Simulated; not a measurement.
# Electron–phonon scattering in Sm (R-3m), part 2 of 4

Aim: how strongly do electrons couple to phonons in Sm (R-3m), and what resistivity does that give?

DFT PBEsol, scalar-relativistic, plane waves, norm-conserving pseudopotentials, 4f of the trivalent lanthanide in the core.

So far. Step 2 (Relaxing cell and atoms): The largest force is now 0.0045 eV/Å and the largest stress component 0.019 GPa. Step 3 (Tight relaxation): The largest force is now 2.3e-4 eV/Å and the largest stress component 0.0019 GPa, small enough for phonons. The relaxed cell has a = 3.573, c = 25.756 Å (conventional setting).

## (4) Phonons by linear response: q 2×2×2, k 6×6×6

Before any scattering is computed, the phonons show whether the structure is a minimum.

input.yaml

```yaml
crystal:
  lattice:
    - [1.786352994, 1.0313513819, 8.5853302112]
    - [-1.786352994, 1.0313513819, 8.5853302112]
    - [0.0, -2.0627027639, 8.5853302112]
  atoms:
    - { symbol: Sm, position: [0.0, 0.0, 0.0] }
    - { symbol: Sm, position: [0.7775173724, 0.7775173724, 0.7775173724] }
    - { symbol: Sm, position: [0.2224826276, 0.2224826276, 0.2224826276] }
kpoints:
  mp_grid: { grid: [6, 6, 6] }
hamiltonian:
  xc: pbesol
  pseudopotentials:
    kind: nc
    paw: { Sm: "pseudopotentials/pbe/nc/lanthanide_3plus/Sm.nc.paw" }
scf:
  occupations: { method: methfessel_paxton, width: 0.2 }
output:
  eigenvalues: true
phonons:
  method: dfpt
  qmesh: [2, 2, 2]
  temperatures: { t_max: 1000, t_step: 50 }
  qpath:
    path:
      - [[0.0, 0.0, 0.0], [0.5, 0.5, 0.5], [0.8237126, 0.1762874, 0.5]]
      - [[0.5, -0.1762874, 0.1762874], [0.5, 0.0, 0.0], [0.0, 0.0, 0.0], [0.3381437, -0.3381437, 0.0]]
      - [[0.6618563, 0.0, 0.3381437], [0.5, 0.0, 0.5], [0.0, 0.0, 0.0]]
    npoints: 10
```

On the command line:

```sh
$ dft run input.yaml --threads 4 --pin off --max-ram 10240MiB --backend cpu --events-out ev --progress --plain --runs-dir out
```

Numbers of over 12 decimals in the logs are rounded to 6 here.

What it wrote:

```text
[...]
Crystal: 3 atoms, lattice volume = 94.903 Å³
Basis set: ecut = 680.284656 eV, 3871 PW (Γ), exchange–correlation on 160×160×160 points (8 copies of the dense FFT grid, shifted against one another)
Bands: 21, of which v1, the nominal top of the filled ones, is band 17 counted from 1 (16 counted from 0)
Symmetry: 12 space group operations
k-points: 32 of 216
[...]
SCF iter   1: F=—  HF=-3263.886498 eV  |F-HF|=—  |Δ(HF+E_count)|=         —  Δρ=1.31e-2  dr2=2.07e-1  ethr=3.10e-3  ⟨swp⟩=5.8  Hψ=6225  notcnv=0
automatic band count: the SCF goes on with 25 bands, as 21 were too few: they end inside the smearing window of the response
[...]
SCF iter   2: F=—  HF=-3263.818101 eV  |F-HF|=—  |Δ(HF+E_count)|=   6.84e-2  S|Δr|=    0.00e0  Δρ=7.49e-3  dr2=7.61e-2  ethr=6.28e-4  ⟨swp⟩=2.0  Hψ=1332  notcnv=0
[...]
SCF iter   9: F=-3263.787702 eV  HF=-3263.787702 eV  |F-HF|=1.36e-12  |Δ(HF+E_count)|=  1.41e-10  S|Δr|=    0.00e0  Δρ=4.85e-8  dr2=1.76e-12  ethr=1.00e-12  ⟨swp⟩=11.4  Hψ=5500  notcnv=0
SCF 1 converged in 9 iterations: F = -3263.787702 eV  dr2 = 1.76e-12
phonons: the bands overlap, so this run is a metal and interpolates without the dipole-dipole term. If the crystal is really an insulator or semiconductor, its LO-TO splitting is missing
NSCF: frozen V_eff on 32 k-points
WARN: eigensolver did not converge in 2 slots of this pass, the one above among them; of largest residual over every band (k=11): 1 band(s) unlocked (lowest unlocked band 24, counted from 0; max residual 1.69e-4 eV among the unlocked bands, 1.69e-4 eV over every band); of lowest unlocked band (k=11): band 24
[...]
DFPT response loops at q = (0, 0, 0) (fractional): preconditioner auto → Kerker (q_TF=auto, 2.288 Å⁻¹) (partly filled bands, converged f_vac=0.000); β = 1.00, the filter's whole step (`scf.mixing.beta` (0.50) is not read by the response loops under this deck's `scf.mixing.preconditioner`; to damp them name `kerker` or `kerker_dos`, under which they read `scf.mixing.beta`, and type it under 1.00, their step now; both keys bind the ground state too); Broyden in place of MSR1
[...]
SCF converged after 9 iterations
Stability not checked: this state was not tested for a lower state beside it, because cold or Methfessel-Paxton smearing, or corrected tetrahedra, fill the levels in a way that the test cannot read (fill_not_monotonic; see scf.lower_state_search)
Free energy (F): -3263.787702 eV
[...]
Internal energy: -3263.789614 eV  (E = F + TS)
E sigma→0 (E₀):  -3263.788180 eV
Entropy (-TS):   0.001911 eV (0.637 meV/atom)
Fermi energy:    11.273629 eV
[...]
--- Band table (eV; the first three rows and the last of 32) ---
  k-point 0: bands = [... 13 lower, 8.9287, 8.9415, 12.2544, 12.2758, 12.6698, 12.6698, 12.9411, 12.9411, ... 4 higher]
  k-point 1: bands = [... 13 lower, 9.4608, 9.6846, 11.3104, 11.4839, 12.0713, 12.3481, 13.1035, 13.1900, ... 4 higher]
  k-point 2: bands = [... 13 lower, 9.5657, 10.1097, 10.6494, 10.7609, 11.8290, 12.6965, 12.8615, 12.9596, ... 4 higher]
  k-point 31: bands = [... 13 lower, 7.6580, 9.0990, 12.3456, 12.4376, 12.6837, 12.6837, 12.9576, 12.9576, ... 4 higher]
--- Phonons (Γ-DFPT): 4 representative perturbations + reference (Σ response iterations 10) ---
  ASR residual: 3.450e-5 → 0.000e0 eV/Å²; symmetrization residual: 3.920e-6 eV/Å²
  ASR residual per site (eV/Å²): 3.45e-5 2.38e-5 2.38e-5
  Γ frequencies (cm⁻¹): 0.00 0.00 0.00 47.35 47.35 51.39 51.39 102.71 105.42
--- Phonons (arbitrary-q DFPT): 4 irreducible q on the 2×2×2 mesh ---
  q = [0.0000, 0.0000, 0.0000] (star 1, of the zone-centre solve; hermiticity 1.91e-6, symmetrization 3.94e-12): -0.00 -0.00 0.00 47.35 47.35 51.39 51.39 102.71 105.42
  q = [0.0000, 0.0000, -0.5000] (star 3, 6 solved perturbations on 68 of 216 k-point pairs; hermiticity 1.03e-6, symmetrization 5.81e-14, the responses' own estimated error 1.8e-4 eV/Å²): 48.79 60.40 76.80 82.05 83.53 92.86 100.62 105.67 111.25
  q = [0.0000, -0.5000, -0.5000] (star 3, 4 solved perturbations in 360 linear systems a pass and spin channel, the states on 112 of 216 k-point pairs; hermiticity 7.83e-7, symmetrization 3.06e-10, the responses' own estimated error 1.8e-4 eV/Å²): 57.16 57.91 65.77 73.52 93.32 96.76 98.85 98.97 112.36
[...]
sum rule: each row above includes the acoustic sum rule's correction from the zone centre's row sums; it moved no ω² by more than (0.25 cm⁻¹)²
  mesh force constants: q→R imaginary residual 1.85e-17; ASR residual 3.450e-5 → 0.000e0 eV/Å²; symmetrization residual 2.220e-15 eV/Å²
  interpolated dispersion: 73 rows × 9 modes
  density of states and harmonic sums: on the 20×20×20 q-mesh, interpolated from the force constants of a 2×2×2 supercell (no non-analytic term)
  largest difference from the sums on the solved wave vectors: F 8.11e-2 eV, S 1.13e-4 and C_V 3.23e-5 eV/K
  zero-point energy: 0.043218 eV/cell   skipped modes (ω ≤ 0): 3   left out of the sums: 4.17e-5 of the cell's modes: C_V's classical limit lies that fraction below 3 k_B per atom; for a crystal, a wire or a layer, F and S can be off by more, and a phonons.interpolated_qmesh denser along its periods is the remedy for the sampling
```

The job ended after 3.8 min (4 threads of Arm Neoverse V2, shared host; peak memory 2.3 GiB).

Numbers from this step:

* zero point energy: 0.04322 eV/cell
* share of imaginary modes in the plain interpolation between solved wavevectors: 0
* highest frequency, solved or plainly interpolated: 112.4 cm⁻¹
* Debye temperature (second moment): 149 K

Solved on the 2×2×2 mesh alone; all other wavevectors are interpolated. Phonon branches along the path, in cm⁻¹:

| point | branch 1 | branch 2 | branch 3 | branch 4 | branch 5 | branch 6 | branch 7 | branch 8 | branch 9 |
| --- | --- | --- | --- | --- | --- | --- | --- | --- | --- |
| Γ | 0 | 0 | 0 | 47 | 47 | 51 | 51 | 103 | 105 |
| halfway | 17 | 17 | 30 | 40 | 40 | 58 | 58 | 88 | 108 |
| T | 30 | 30 | 32 | 32 | 61 | 61 | 61 | 63 | 107 |
| halfway | 47 | 52 | 56 | 64 | 78 | 83 | 86 | 92 | 104 |
| H2 | 63 | 78 | 84 | 86 | 88 | 93 | 99 | 100 | 105 |
| jump to H0 | 63 | 78 | 84 | 86 | 88 | 93 | 99 | 100 | 105 |
| halfway | 65 | 66 | 75 | 83 | 90 | 93 | 99 | 103 | 109 |
| L | 49 | 60 | 77 | 82 | 84 | 93 | 101 | 106 | 111 |
| halfway | 34 | 40 | 62 | 66 | 71 | 74 | 83 | 102 | 106 |
| Γ | 0 | 0 | 0 | 47 | 47 | 51 | 51 | 103 | 105 |
| halfway | 43 | 49 | 67 | 69 | 77 | 82 | 83 | 102 | 106 |
| S0 | 63 | 79 | 82 | 86 | 87 | 94 | 98 | 100 | 106 |
| jump to S2 | 63 | 79 | 82 | 86 | 87 | 94 | 98 | 100 | 106 |
| halfway | 57 | 67 | 77 | 78 | 91 | 96 | 98 | 100 | 110 |
| F | 57 | 58 | 66 | 74 | 93 | 97 | 99 | 99 | 112 |
| halfway | 41 | 42 | 58 | 60 | 72 | 79 | 80 | 99 | 106 |
| Γ | 0 | 0 | 0 | 47 | 47 | 51 | 51 | 103 | 105 |

The phonon branches as a text plot (rows in cm⁻¹; labels by their first letter):

```
    110 | *              *******             ***    ******
    105 |* *******    *** *******************   ****      *******
    101 |*        ************  ************************** ******
     96 |         **** ***    *                *** *******
     91 | *      ****** ********              *** *********
     87 |       ****  **  **   **            *** ***     * *
     82 |        ** *********** **          ****** *      * *
     77 |  *   *** *  *********** *        ***  *** *      **
     73 |      ** * **         ***           ***   * ****** **
     68 |     **   *     *      * **     **** * *   * **   * *
     63 |   ***  **    ** **     *       ***   * **  *  ***   *
     59 | ***   ***   *   * ***   ***   ***  **    ** ***  **  *
     54 |*       * ***     *   *  **** **  *         *   **  * **
     49 |      ****         **      ****    **            ** ****
     44 |* *   **             ***        ** *              *
     40 | *   **                ** *       *                * *
     35 |  * **                  *         *                 *
     30 |   **                    *     ***
     26 | *                       ***    **                   **
     21 |  *                       *    *
     16 | *                         *  **                      *
     12 |                            * *                        *
      7 |*                           * *                        *
      2 |*                            *
         Γ  T         H|H   L         Γ         S|S    F        Γ
```

Lowest modes at the softest wavevector of the mesh. Modes at q = (0.500, 0.500, 0.500):

| mode | frequency (cm⁻¹) |
| --- | --- |
| 1 | 29.9 |
| 2 | 29.9 |
| 3 | 31.8 |
| 4 | 31.8 |
| 5 | 60.6 |
| 6 | 61.2 |

Displacements in mode 2 (29.9 cm⁻¹), the largest set to 1, in the home cell:
```
Sm1  1.00 -0.13  0.00
Sm2  0.48 -0.06  0.00
Sm3 -0.48  0.06  0.00
```

Displacements in mode 4 (31.8 cm⁻¹), the largest set to 1, in the home cell (x, y, z of the real part, then of the imaginary part):
```
Sm1  0.00  0.00  0.00  0.00  0.00  0.00
Sm2 -1.00 -0.15  0.00  0.02 -0.13  0.00
Sm3 -1.00 -0.15  0.00  0.02 -0.13  0.00
```

Among the solved wavevectors the lowest mode, translations apart, is 29.9 cm⁻¹, so these are real on this k mesh.

(Part 2 of 4 ends here.)

[Logs are printed without paths, hosts, clocks, repeated set-up lines and the standing remarks that a program may print on its own settings, such as how far it seeks lower states.]

[Hosts, paths, dates, database ids (printed as entryN), source tags and the programs' standing remarks are cut or masked in the printed files.]
